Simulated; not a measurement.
**2H-TiI2 monolayer in a perpendicular field**

What dipole does a perpendicular field induce in the 2H-TiI2 monolayer, and does the gap follow? A positive field points along +c.

Method: plane-wave DFT, PBE-D3(BJ), built-in PAW.

## Step 1: The structure

The cell holds 3 atoms: 2 I and 1 Ti. Its edges and angles: a = 3.865 Å, b = 3.865 Å, c = 38.598 Å, α = 90.0°, β = 90.0°, γ = 120.0°. Vacuum lies along c.

## Step 2: Relaxation

The starting cell is a guess, so the in-plane lattice and the atoms are relaxed first, with the slab cut off from its images along the normal.

input.yaml

```yaml
crystal:
  lattice:
    - [3.86496, 0.0, 0.0]
    - [-1.93248, 3.3471535446, 0.0]
    - [0.0, 0.0, 38.5976807319]
  atoms:
    - { symbol: I, position: [0.3333333333, 0.6666666667, 0.4508042885] }
    - { symbol: Ti, position: [0.0, 0.0, 0.5] }
    - { symbol: I, position: [0.3333333333, 0.6666666667, 0.5491957115] }
  periodic: [true, true, false]
kpoints:
  mp_grid: { grid: [12, 12, 1] }
hamiltonian:
  xc: pbe
  dispersion: d3bj
scf:
  occupations: { method: fermi_dirac, width: 0.05 }
  convergence: { dr2_threshold: 1.0e-09 }
relax:
  f_tol: 0.004
  max_steps: 90
  cell: {}
output:
  write_potential: true
  write_density: true
  volumetric_format: npy
```

On the command line:

```sh
$ dft run input.yaml --threads 2 --pin off --max-ram 3072MiB --backend cpu --events-out ev --progress --plain --runs-dir out
```

Numbers of over 12 decimals in the logs are rounded to 6 here.

Log:

```text
Warning: relax.cell: scf.convergence.dr2_threshold = 1e-9 eV is looser than the 1.57582893919e-10 eV advised for a relaxation that steers and ends on the stress (1e-10 eV for each atom of the cell: 3, times the square of relax.cell.stress_2d_tol = 0.05 N/m over 13.8 Å (the atoms' height at the walk's start and 5 Å past either face), 3.624e-2 GPa, over a crystal's default 0.05). What an SCF threshold leaves in a stress goes as its square root, and in the free energy as the threshold itself, and one threshold admits the most on a small cell: [figures from the program's tests cut] Set scf.convergence.dr2_threshold to 1.57582893919e-10 eV or tighter. [rest of the remark cut]
Engine: dft, aarch64-unknown-linux-gnu
Pseudopotentials: kind: paw
Pseudopotential: I, paw, valence charge 17, recommended cutoff 420 eV (normal), I.paw
Pseudopotential: Ti, paw, valence charge 12, recommended cutoff 420 eV (normal), Ti.paw
Functional definition: PBE
  parameter kappa = 0.804
  parameter beta = 0.066725
  exchange = pbe_x(kappa = kappa, mu = beta*pi^2/3)
  correlation = pbe_c(beta = beta)
Crystal: 3 atoms, lattice volume = 499.323 Å³
Basis set: ecut = 420 eV, 9825 PW (Γ), exchange–correlation on 54×54×540 points (8 copies of the dense FFT grid, shifted against one another)
Bands: 28, of which v1, the nominal top of the filled ones, is band 23 counted from 1 (22 counted from 0)
Symmetry: 12 space group operations
Space group: P-6m2 (ITA 187), of the structure as read, at distance tolerance 7.9e-5 Å
k-points: 19 of 144 (time reversal used)
Non-local potential: I, projectors of the file, l = 0: 2, l = 1: 2, l = 2: 2, l = 3: 2
Non-local potential: Ti, projectors of the file, l = 0: 3, l = 1: 2, l = 2: 3, l = 3: 1
PAW form: soft (Blöchl's): semilocal exchange-correlation on the pseudo side does not see the compensation charge
PAW one-centre angular grid: I, 590 points (default); XC on 64 Gauss nodes
PAW one-centre angular grid: Ti, 590 points (default); XC on 64 Gauss nodes
Initial density: superposition of atomic densities (neutral atoms: chi_scale 0, normalization atom), corrected by the library's trained network
Initial wavefunctions: pseudopotential atomic-orbital guess
Functional: x = pbe(κ = 0.804, μ = 0.219515), c = pbe(β = 0.066725)
SCF iter   1: F=—  HF=-17528.236647 eV  |F-HF|=—  |Δ(HF+E_count)|=         —  Δρ=1.81e-3  dr2=2.17e-2  ethr=1.77e-3  ⟨swp⟩=14.7  Hψ=3532  notcnv=0
preconditioner: auto → Resta (q_TF=auto, 1.834 Å⁻¹)  ε∞=2.0  [insulator: Δε(μ)=0.571 eV  Ē_g=7.187 eV  σ=0.050 eV  W_gap=0.99  n_scr=22 (ndim 8)  ℏωp=7.1 eV  f_vac=0.795  D(μ)=0.02/eV (n_scr^D=0)  ε∞_Penn≈2.0  vacuum switching on, ρ_ref=3.7e-3 e/Å³]
SCF iter   2: F=—  HF=-17528.235508 eV  |F-HF|=—  |Δ(HF+E_count)|=   1.14e-3  Δρ=9.85e-4  dr2=4.23e-3  ethr=4.73e-5  ⟨swp⟩=4.4  Hψ=1543  notcnv=0
SCF iter   3: F=—  HF=-17528.237550 eV  |F-HF|=—  |Δ(HF+E_count)|=   2.04e-3  Δρ=8.95e-4  dr2=8.03e-3  ethr=9.20e-6  ⟨swp⟩=3.2  Hψ=995  notcnv=0
SCF iter   4: F=—  HF=-17528.236824 eV  |F-HF|=—  |Δ(HF+E_count)|=   7.26e-4  Δρ=3.14e-4  dr2=3.31e-4  ethr=9.20e-6  ⟨swp⟩=2.7  Hψ=795  notcnv=0
SCF iter   5: F=—  HF=-17528.237105 eV  |F-HF|=—  |Δ(HF+E_count)|=   2.81e-4  Δρ=5.87e-5  dr2=9.32e-6  ethr=7.19e-7  ⟨swp⟩=3.2  Hψ=929  notcnv=0
SCF iter   6: F=—  HF=-17528.237104 eV  |F-HF|=—  |Δ(HF+E_count)|=   8.43e-7  Δρ=1.35e-5  dr2=7.20e-7  ethr=2.03e-8  ⟨swp⟩=3.1  Hψ=994  notcnv=0
SCF iter   7: F=—  HF=-17528.237124 eV  |F-HF|=—  |Δ(HF+E_count)|=   1.96e-5  Δρ=3.70e-6  dr2=4.91e-8  ethr=1.57e-9  ⟨swp⟩=3.6  Hψ=1224  notcnv=0
SCF iter   8: F=—  HF=-17528.237124 eV  |F-HF|=—  |Δ(HF+E_count)|=   1.35e-7  Δρ=1.04e-6  dr2=3.98e-9  ethr=1.07e-10  ⟨swp⟩=2.8  Hψ=913  notcnv=0
SCF iter   9: F=-17528.237124 eV  HF=-17528.237124 eV  |F-HF|=1.16e-9  |Δ(HF+E_count)|=   2.40e-8  Δρ=3.03e-7  dr2=3.09e-10  ethr=2.17e-12  ⟨swp⟩=12.3  Hψ=3734  notcnv=0
SCF 1 converged in 9 iterations: F = -17528.237124 eV  dr2 = 3.09e-10
  greatest PAW one-centre occupation: 0.999 electrons in one spin orbital (limit 2), on the I atom at site 0 (counted from 0), in its partial waves of l = 2
relax step   1: F+E_penalty+E_count = -17528.23712397 eV  Δ(F+E_penalty+E_count) = +0.000e0 eV  max|allowed force component| = 8.582e-1 eV/Å  Δτ_max = 0.0000 Å  P = -3.642 N/m  Ω = 499.323 Å³  fix = [c, alpha, beta]  reactions: c -0.000 N/m  (9 SCF iters, accepted)
Crystal: 3 atoms, lattice volume = 484.006 Å³
Basis set: ecut = 420 eV, 9477 PW (Γ), exchange–correlation on 54×54×540 points (8 copies of the dense FFT grid, shifted against one another)
Initial density: handed on by an earlier stage of this run
Initial wavefunctions: those handed on with the density
iter 1 solved again at ethr=1.18e-3 eV; its pass at ethr=3.10e-3 eV (dr2=5.42e-1 eV) is discarded
SCF iter   1: F=—  HF=-17528.428128 eV  |F-HF|=—  |Δ(HF+E_count)|=         —  Δρ=7.03e-3  dr2=5.48e-1  ethr=1.18e-3  ⟨swp⟩=1.9  Hψ=4318  notcnv=0
preconditioner: auto → Resta (q_TF=auto, 1.843 Å⁻¹)  ε∞=1.9  [insulator: Δε(μ)=0.501 eV  Ē_g=7.537 eV  σ=0.050 eV  W_gap=0.99  n_scr=22 (ndim 8)  ℏωp=7.2 eV  f_vac=0.805  D(μ)=0.01/eV (n_scr^D=0)  ε∞_Penn≈1.9  vacuum switching on, ρ_ref=4.1e-3 e/Å³]
SCF iter   2: F=—  HF=-17528.479513 eV  |F-HF|=—  |Δ(HF+E_count)|=   5.14e-2  Δρ=8.82e-3  dr2=7.98e-1  ethr=1.18e-3  ⟨swp⟩=4.7  Hψ=1152  notcnv=0
SCF iter   3: F=—  HF=-17528.355930 eV  |F-HF|=—  |Δ(HF+E_count)|=   1.24e-1  Δρ=2.41e-3  dr2=3.13e-2  ethr=1.18e-3  ⟨swp⟩=3.9  Hψ=1009  notcnv=0
SCF iter   4: F=—  HF=-17528.352283 eV  |F-HF|=—  |Δ(HF+E_count)|=   3.65e-3  Δρ=9.26e-4  dr2=1.08e-2  ethr=6.80e-5  ⟨swp⟩=3.5  Hψ=1218  notcnv=0
SCF iter   5: F=—  HF=-17528.350957 eV  |F-HF|=—  |Δ(HF+E_count)|=   1.33e-3  Δρ=3.64e-4  dr2=1.39e-3  ethr=2.35e-5  ⟨swp⟩=2.3  Hψ=639  notcnv=0
SCF iter   6: F=—  HF=-17528.350752 eV  |F-HF|=—  |Δ(HF+E_count)|=   2.05e-4  Δρ=4.35e-5  dr2=1.85e-5  ethr=3.03e-6  ⟨swp⟩=2.8  Hψ=800  notcnv=0
SCF iter   7: F=—  HF=-17528.350725 eV  |F-HF|=—  |Δ(HF+E_count)|=   2.71e-5  Δρ=1.37e-5  dr2=1.12e-6  ethr=4.02e-8  ⟨swp⟩=4.1  Hψ=1289  notcnv=0
SCF iter   8: F=—  HF=-17528.350741 eV  |F-HF|=—  |Δ(HF+E_count)|=   1.61e-5  Δρ=9.52e-6  dr2=9.34e-7  ethr=2.44e-9  ⟨swp⟩=3.9  Hψ=1155  notcnv=0
SCF iter   9: F=—  HF=-17528.350741 eV  |F-HF|=—  |Δ(HF+E_count)|=   1.02e-7  Δρ=1.08e-6  dr2=9.78e-9  ethr=2.03e-9  ⟨swp⟩=2.2  Hψ=605  notcnv=0
SCF iter  10: F=-17528.350741 eV  HF=-17528.350741 eV  |F-HF|=7.06e-10  |Δ(HF+E_count)|=   3.65e-9  Δρ=3.21e-7  dr2=5.20e-10  ethr=2.17e-12  ⟨swp⟩=10.1  Hψ=4396  notcnv=0
SCF 2 converged in 10 iterations: F = -17528.350741 eV  dr2 = 5.20e-10
[...]
preconditioner: auto → Resta (q_TF=auto, 1.853 Å⁻¹)  ε∞=1.9  [insulator: Δε(μ)=0.695 eV  Ē_g=7.720 eV  σ=0.050 eV  W_gap=1.00  n_scr=22 (ndim 8)  ℏωp=7.3 eV  f_vac=0.798  D(μ)=0.00/eV (n_scr^D=0)  ε∞_Penn≈1.9  vacuum switching on, ρ_ref=4.3e-3 e/Å³]
SCF iter   2: F=—  HF=-17528.455061 eV  |F-HF|=—  |Δ(HF+E_count)|=   7.24e-4  Δρ=2.39e-3  dr2=5.16e-2  ethr=8.10e-5  ⟨swp⟩=3.5  Hψ=970  notcnv=0
SCF iter   3: F=—  HF=-17528.448441 eV  |F-HF|=—  |Δ(HF+E_count)|=   6.62e-3  Δρ=9.91e-4  dr2=4.22e-3  ethr=8.10e-5  ⟨swp⟩=3.7  Hψ=1045  notcnv=0
SCF iter   4: F=—  HF=-17528.447978 eV  |F-HF|=—  |Δ(HF+E_count)|=   4.64e-4  Δρ=3.13e-4  dr2=2.39e-4  ethr=9.18e-6  ⟨swp⟩=2.8  Hψ=760  notcnv=0
SCF iter   5: F=—  HF=-17528.447974 eV  |F-HF|=—  |Δ(HF+E_count)|=   3.27e-6  Δρ=5.51e-5  dr2=9.73e-6  ethr=5.19e-7  ⟨swp⟩=3.1  Hψ=884  notcnv=0
SCF iter   6: F=—  HF=-17528.447969 eV  |F-HF|=—  |Δ(HF+E_count)|=   5.01e-6  Δρ=1.76e-5  dr2=1.45e-6  ethr=2.12e-8  ⟨swp⟩=3.4  Hψ=1114  notcnv=0
SCF iter   7: F=—  HF=-17528.447982 eV  |F-HF|=—  |Δ(HF+E_count)|=   1.26e-5  Δρ=2.53e-6  dr2=2.92e-8  ethr=3.15e-9  ⟨swp⟩=3.8  Hψ=1156  notcnv=0
SCF iter   8: F=—  HF=-17528.447982 eV  |F-HF|=—  |Δ(HF+E_count)|=   1.37e-8  Δρ=6.32e-7  dr2=2.03e-9  ethr=6.35e-11  ⟨swp⟩=3.8  Hψ=1208  notcnv=0
SCF iter   9: F=-17528.447982 eV  HF=-17528.447982 eV  |F-HF|=9.13e-10  |Δ(HF+E_count)|=   5.32e-9  Δρ=1.41e-7  dr2=6.33e-11  ethr=2.17e-12  ⟨swp⟩=12.0  Hψ=3530  notcnv=0
SCF 3 converged in 9 iterations: F = -17528.447982 eV  dr2 = 6.33e-11
relax step   3: F+E_penalty+E_count = -17528.44798185 eV  Δ(F+E_penalty+E_count) = -9.724e-2 eV  max|allowed force component| = 7.374e-2 eV/Å  Δτ_max = 0.1046 Å  P = -0.933 N/m  Ω = 468.452 Å³  energy of the carried Pulay correction = +6.043e-4 eV  fix = [c, alpha, beta]  reactions: c -0.000 N/m  (9 SCF iters, accepted)
[...]
relax step   4: F+E_penalty+E_count = -17528.45596469 eV  Δ(F+E_penalty+E_count) = -7.983e-3 eV  max|allowed force component| = 1.691e-2 eV/Å  Δτ_max = 0.0024 Å  P = -0.088 N/m  Ω = 458.914 Å³  energy of the carried Pulay correction = +7.989e-4 eV  fix = [c, alpha, beta]  reactions: c -0.000 N/m  (8 SCF iters, accepted)
[...]
relax step   5: F+E_penalty+E_count = -17528.45605787 eV  Δ(F+E_penalty+E_count) = -9.318e-5 eV  max|allowed force component| = 1.131e-3 eV/Å  Δτ_max = 0.0010 Å  P = +0.004 N/m  Ω = 458.079 Å³  energy of the carried Pulay correction = +8.161e-4 eV  fix = [c, alpha, beta]  reactions: c +0.000 N/m  (6 SCF iters, accepted)
Basis set: ecut = 420 eV, 9009 PW (Γ), exchange–correlation on 50×50×540 points (8 copies of the dense FFT grid, shifted against one another)
Initial wavefunctions: pseudopotential atomic-orbital guess (no wavefunctions were taken with the density)
iter 1 solved again at ethr=1.04e-6 eV; its pass at ethr=3.10e-3 eV (dr2=4.77e-4 eV) is discarded
SCF iter   1: F=—  HF=-17528.455072 eV  |F-HF|=—  |Δ(HF+E_count)|=         —  Δρ=3.36e-5  dr2=7.54e-7  ethr=1.04e-6  ⟨swp⟩=5.5  Hψ=5694  notcnv=0
eigensolver tolerance schedule: the retry pair's looser diagonalisation over-reported the residual by 631.14 of it (diagonalisation noise at 0.27 of the residual, at the tolerance the schedule requests for it); recorded, not acted on — ethr = c·dr2/N_el stays at c = 1.0e-1
preconditioner: auto → Resta (q_TF=auto, 1.860 Å⁻¹)  ε∞=1.9  [insulator: Δε(μ)=0.674 eV  Ē_g=7.727 eV  σ=0.050 eV  W_gap=1.00  n_scr=22 (ndim 8)  ℏωp=7.4 eV  f_vac=0.798  D(μ)=0.00/eV (n_scr^D=0)  ε∞_Penn≈1.9  vacuum switching on, ρ_ref=4.3e-3 e/Å³]
SCF iter   2: F=—  HF=-17528.455079 eV  |F-HF|=—  |Δ(HF+E_count)|=   6.17e-6  Δρ=1.66e-5  dr2=2.76e-7  ethr=1.64e-9  ⟨swp⟩=3.9  Hψ=1263  notcnv=0
SCF iter   3: F=—  HF=-17528.455079 eV  |F-HF|=—  |Δ(HF+E_count)|=   4.38e-7  Δρ=1.10e-5  dr2=1.14e-6  ethr=6.00e-10  ⟨swp⟩=4.4  Hψ=1294  notcnv=0  recentre
SCF iter   4: F=—  HF=-17528.455079 eV  |F-HF|=—  |Δ(HF+E_count)|=   1.50e-7  Δρ=2.78e-6  dr2=1.77e-8  ethr=6.00e-10  ⟨swp⟩=2.7  Hψ=991  notcnv=0
SCF iter   5: F=-17528.455079 eV  HF=-17528.455079 eV  |F-HF|=6.98e-10  |Δ(HF+E_count)|=   8.02e-9  Δρ=6.28e-7  dr2=5.82e-10  ethr=2.17e-12  ⟨swp⟩=15.8  Hψ=4766  notcnv=0
SCF 6 converged in 5 iterations: F = -17528.455079 eV  dr2 = 5.82e-10
relax step   6: F+E_penalty+E_count = -17528.45507884 eV  Δ(F+E_penalty+E_count) = +9.790e-4 eV  max|allowed force component| = 9.190e-4 eV/Å  Δτ_max = 0.0000 Å  P = +0.007 N/m  Ω = 458.079 Å³  fix = [c, alpha, beta]  reactions: c +0.000 N/m  stress off target by 6.86e-3 N/m on what of the cell is left free  SCF on the basis re-selected at this cell (its energy is not comparable with the rows above)  (5 SCF iters)
basis re-selected at this cell: Δ(F+E_penalty+E_count) = +9.790e-4 eV, ΔP = +0.003 N/m vs the last step (what re-selecting the basis moved, of the pressure what is left beyond the Pulay correction that the steps carried, after the strain that the cell walked since its last selection, with what the two solves' SCF thresholds leave and, on support functions, any second-order correction that the steps lacked; it is no measure of the basis error at this ecutwfc). The dense FFT grid was sized anew with the basis: this SCF ran on 25×25×270 points, the steps before it on 27×27×270, so part of this shift can come from that change (see relax.cell in the input reference). [rest of the remark cut]
SCF converged after 5 iterations
Free energy (F): -17528.455079 eV
Harris-Foulkes:  -17528.455079 eV  (|F-HF|=6.98e-10)
Internal energy: -17528.454984 eV  (E = F + TS)
E sigma→0 (E₀):  -17528.455031 eV
Entropy (-TS):   -0.000095 eV (-0.032 meV/atom)
Fermi energy:    -3.319615 eV
--- Per-component energies (eV) ---
  E_band       = -1519.797542
  E_kinetic    = 651.699909
  E_local      = -129708.616767  (includes V_loc(G=0)·N_el)
  E_nonlocal   = -171.239073
  E_hartree    = 64546.880294
  E_xc         = -354.062201
  E_vxc        = -379.909553  (∫ρ·V_xc dr)
  E_paw        = -10681.226785  (= ΣΔE_a)
  E_vpaw       = -1005.491558  (= ΣTr[D̂ρ^β])
  E_aug_tail   = 0.000096  (compensation charges beyond the density's cutoff)
  E_ewald      = 58189.091343
  E_disp       = -0.981800  (pairwise vdW)
  E_smearing   = -0.000095  (= −TS)
  E_closure    = 0.000000  (closes the sum)
  Σ components = -17528.455079   (vs F -17528.455079, Δ=0.00e0)
--- Forces (eV/Å), atoms counted from 1 ---
  atom   1  I      0.00000000    -0.00000000     0.00091900
  atom   2  Ti     0.00000000     0.00000000     0.00000000
  atom   3  I      0.00000000    -0.00000000    -0.00091900
  max |Σ_I F_I| component: 6.94e-18 eV/Å
--- 2D stress c σ (N/m, compression-positive) ---
        0.006865       0.000000       0.000000
        0.000000       0.006865       0.000000
        0.000000       0.000000       0.000000
  P = ½ c Tr σ = 0.0069 N/m
--- Band table (eV; the first three rows and the last of 19) ---
  k-point 0: bands = [... 19 lower, -6.2219, -5.7191, -5.7191, -3.9173, -2.5953, -2.5953, -2.5242, -2.5242, ... 1 higher]
  k-point 1: bands = [... 19 lower, -6.2415, -6.0286, -5.8432, -3.9207, -2.6591, -2.6557, -2.5660, -2.5021, ... 1 higher]
  k-point 2: bands = [... 19 lower, -6.7556, -6.3016, -6.1415, -3.9896, -2.8234, -2.6620, -2.6400, -2.2942, ... 1 higher]
  k-point 18: bands = [... 19 lower, -8.4956, -8.4368, -6.8667, -3.6083, -2.8501, -2.4172, -2.0864, -1.5660, ... 1 higher]
  the weakly bound empty levels are not read free of the cell's end (no_gap_told)
--- Relaxed structure (5 steps of the walk, 5 accepted, 1 SCFs on fresh bases) ---
  F+E_penalty+E_count = -17528.45507884 eV   max|allowed force component| = 9.190e-4 eV/Å   (the final SCF, on the basis selected at the relaxed cell)
  cell:  # Å, volume = 458.0794 Å³
    - [3.701898, 0, 0.0]
    - [-1.850949, 3.205938, 0.0]
    - [0.0, 0.0, 38.5976807319]
  atoms:
    - { symbol: I, position: [0.333333, 0.666667, 0.453121] }
    - { symbol: Ti, position: [0, -2.8783559898885975e-17, 0.5] }
    - { symbol: I, position: [0.333333, 0.666667, 0.546879] }
```

Wall time 81 s (2 threads of Arm Neoverse V1, shared host); peak memory 0.73 GiB.

The steps of the relaxation:

```tsv
step	energy less that of the first step (eV)	largest force component (eV/Å)	volume (Å³)
1	0.0000	0.8582	499.32
2	-0.1136	0.7912	484.01
3	-0.2109	0.0737	468.45
4	-0.2188	0.0169	458.91
5	-0.2189	0.0011	458.08
6*	-0.2180	0.0009	458.08
```

Relaxation steps marked * repeat the geometry before them on a plane-wave basis chosen anew for their cell, so energy and pressure can jump there.

The run keeps the 12 symmetry operations that it works with, so distortions that break them were not tested.

```tsv
cell as run	before	after	change
a (Å)	3.865	3.702	-4.2 %
b (Å)	3.865	3.702	-4.2 %
```

The atoms that moved most (Å, along periodic axes as changes of fractional coordinates times the final cell, across vacuum about the mean position):

```tsv
atom	dx	dy	dz	length
I3	0.000	0.000	-0.089	0.089
I1	0.000	0.000	0.089	0.089
```

The relaxed structure:

```xyz
3
Lattice="3.7019 0.0000 0.0000 -1.8509 3.2059 0.0000 0.0000 0.0000 38.5977" Properties=species:S:1:pos:R:3
I     0.0000    2.1373   17.4894
Ti    0.0000    0.0000   19.2988
I     0.0000    2.1373   21.1083
```

The lattice constant a goes from 3.865 to 3.702 Å.

(Continued in part 2 of 2.)

[Logs are printed without paths, hosts, clocks, repeated set-up lines and the standing remarks that a program may print on its own settings, such as how far it seeks lower states.]

[Hosts, paths, dates, database ids (printed as entryN), source tags and the programs' standing remarks are cut or masked in the printed files.]

[Maps of the electrostatic potential energy from the program leave out the sawtooth potential of an applied field or a dipole correction, so their vacuum need not be flat; planar profiles and work functions include it.]
